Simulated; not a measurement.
Records of electronic-structure calculations.

## Simulated STM of 2H-CrSeTe on Ti(0001)

The cell holds 25 atoms: 16 Ti, 3 Te, 3 Cr and 3 Se. Its edges and angles: a = 5.976 Å, b = 5.976 Å, c = 29.539 Å, α = 90.0°, β = 90.0°, γ = 120.0°. Vacuum lies along c.

| Property | Result |
| --- | --- |
| method | plane-wave DFT, PBE-D3(BJ), built-in PAW; Tersoff-Hamann images (and 1 further level or step) |
| program | unnamed code |
| settings of one run | cutoff 420 eV, 12×12×1 k-mesh, Fermi-Dirac occupations, smearing width 0.05 eV, surface 2H-CrSeTe on Ti(0001), biases (-0.2, -0.7, -1.5, 0.2, 0.7, 1.5) V, heights (3, 4.5) Å, PAW set soft 2 |
| cost | 4 runs, 51 min in all on 4 threads of Arm Neoverse V1, shared host (the runs of this entry) |
| notes | This run has no spin polarisation, although Cr can carry a moment. The program’s warnings: dispersion switch in reach and xc potential rough in thin density. The metal is strained in the plane to fit the layer, and one registry was run. The main runs have no spin polarisation; a magnetic state could lie lower and would change these results. Spin-orbit coupling is left out, which matters for the bands of elements this heavy. |
| work function | 5.12 eV |
| filled states, sample bias -0.2 V, setpoint the mean density at 3 Å | corrugation 0.29 Å, highest over Se |
| filled states, sample bias -0.2 V, setpoint the mean density at 4.5 Å | corrugation 0.076 Å, highest over Se |
| filled states, sample bias -0.7 V, setpoint the mean density at 3 Å | corrugation 0.41 Å, highest over Se |
| filled states, sample bias -0.7 V, setpoint the mean density at 4.5 Å | corrugation 0.11 Å, highest over Se |
| filled states, sample bias -1.5 V, setpoint the mean density at 3 Å | corrugation 0.48 Å, highest over Se |
| filled states, sample bias -1.5 V, setpoint the mean density at 4.5 Å | corrugation 0.14 Å, highest over Se |
| empty states, sample bias +0.2 V, setpoint the mean density at 3 Å | corrugation 0.42 Å, highest over Se |
| empty states, sample bias +0.2 V, setpoint the mean density at 4.5 Å | corrugation 0.15 Å, highest over Se |
| empty states, sample bias +0.7 V, setpoint the mean density at 3 Å | corrugation 0.47 Å, highest over Se |
| empty states, sample bias +0.7 V, setpoint the mean density at 4.5 Å | corrugation 0.20 Å, highest over Se |
| empty states, sample bias +1.5 V, setpoint the mean density at 3 Å | corrugation 0.18 Å, highest over Se |
| empty states, sample bias +1.5 V, setpoint the mean density at 4.5 Å | corrugation 0.058 Å, highest over Se |

The bright spots lie over Se in the filled states and over Se in the empty states, with corrugations from 0.058 to 0.48 Å. Between 3 and 5 Å the density falls as exp(−2κz) with κ from 1.10 to 1.27 Å⁻¹, so the current drops by a factor of 9.0 to 13 per ångström.

[Hosts, paths, dates, database ids (printed as entryN), source tags and the programs' standing remarks are cut or masked in the printed files.]
